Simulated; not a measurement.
## Bi2Se3 quintuple layer bilayer, AB: dipole of the cell against applied field, fitted and tested on a withheld row

System: Bi2Se3 quintuple layer bilayer, AB, 6 Se and 4 Bi in the cell. Cell as run: a = 4.069, b = 4.069, c = 34.245 Å, angles 90.0, 90.0, 120.0°, 10 atoms. From the study “Bi2Se3 quintuple layer bilayer (AB) in a perpendicular field”.

Method: plane-wave DFT, PBEsol-D3(BJ), built-in PAW; response to a field along the normal, atoms held. The program's warnings: xc potential rough in thin density. Semilocal functionals give gaps that are too small, and excitons are not included. Spin-orbit coupling is left out, which matters for the bands of elements this heavy.

The table, with one value held back:

```tsv
applied field (V/Å)	dipole of the cell (e·Å)
-0.3	-0.423
-0.1	-0.141
0	0.000
0.1	?
0.5	0.705
```

Fit the rows given and predict the dipole of the cell at applied field = 0.1 V/Å.

**Law.** In a weak field the induced dipole is proportional to the field, so the points should lie on a straight line whose intercept is the permanent dipole. In symbols, p = c0 + c1 F, with dipole of the cell in e·Å.

**Fit.** Least squares on 4 rows: the means are 0.025 for F and 0.03525 for the value; the sums about the means are Sxx = 0.3475 and Sxy = 0.489975. So c1 = Sxy/Sxx = 1.41 and c0 = 0.03525 − c1 × 0.025 = 0.

```tsv
applied field (V/Å)	computed	fit	computed − fit
-0.3	-0.423	-0.4230	0.0000
-0.1	-0.141	-0.1410	0.0000
0	0.000	0.0000	0.0000
0.5	0.705	0.7050	0.0000
```

The slope, 1.41 e Å²/V, is the response of the cell; times 14.40 eV Å it is a polarisability volume α of 20.3 Å³. Over the cell's area of 14.34 Å², 4πα/A = 17.8 Å, which in a slab model is d (1 − 1/ε).

**Prediction.** At applied field = 0.1 V/Å the law predicts 0.1410 e·Å. The computed value is 0.141 e·Å, within one unit of its last digit of the prediction. The row lies between fitted rows, so this is an interpolation. The miss is of the size of the rounding of the printed values.

Measured cost of this study's runs, whether or not they are used above (PBEsol-D3(BJ), Bi2Se3, 10 atoms, k-mesh 12×12×1, cutoff 420 eV), all on 4 threads of Intel Xeon Platinum 8375C at 2.90GHz (Ice Lake), shared host:

| run | runs | wall time |
| --- | --- | --- |
| SCF, bands and DOS | 2 | 71 s each |
| SCF and bands | 3 | 47 to 53 s each |

[Logs are printed without paths, hosts, clocks, repeated set-up lines and the standing remarks that a program may print on its own settings, such as how far it seeks lower states.]

[Hosts, paths, dates, database ids (printed as entryN), source tags and the programs' standing remarks are cut or masked in the printed files.]

[Maps of the electrostatic potential energy from the program leave out the sawtooth potential of an applied field or a dipole correction, so their vacuum need not be flat; planar profiles and work functions include it.]
